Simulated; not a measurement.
Entries from a set of simulations; values are calculated unless marked as measured.

```json
{"subject": "Phonons of ScSnB in the AlB2 type", "lattice_ang": [[3.8432, 0.0, -0.0], [-1.9216, 3.3283, 0.0], [-0.0, 0.0, 3.8291]], "atoms": [["Sc", 0.0, 0.0, 0.0], ["B", 0.3333, 0.6667, 0.5], ["Sn", 0.6667, 0.3333, 0.5]], "method": "DFT PBEsol, scalar-relativistic, plane waves, PAW; PAW set soft_1", "program": "unnamed code", "settings_of_one_run": "cutoff 420 eV, 6×6×6 k-mesh, Methfessel-Paxton occupations, smearing width 0.2 eV, 3×3×2 q-mesh, PAW set soft 1", "cost": "7 runs, 4.8 min in all on 4 threads of Arm Neoverse V1, shared host (the runs of this entry)", "notes": "The structure was built from a prototype and need not be the compound’s stable phase. The program’s warnings: phonon interpolation lacks quadrupole term and vibrations at or below zero. The structure is a hand-built model. The structure was built by hand as an ordered model, and its stability against other phases was not tested.", "results": {"phonon_run_of_the_rows_without_a_label_of_their_own": "PBEsol, q 3×3×2, k 6×6×6", "softest_mode_on_the_q_mesh": "-219 cm⁻¹ at q = (0, 0, 0)", "highest_frequency_solved_or_plainly_interpolated": "605 cm⁻¹"}}
```

[Logs are printed without paths, hosts, clocks, repeated set-up lines and the standing remarks that a program may print on its own settings, such as how far it seeks lower states.]

[Hosts, paths, dates, database ids (printed as entryN), source tags and the programs' standing remarks are cut or masked in the printed files.]
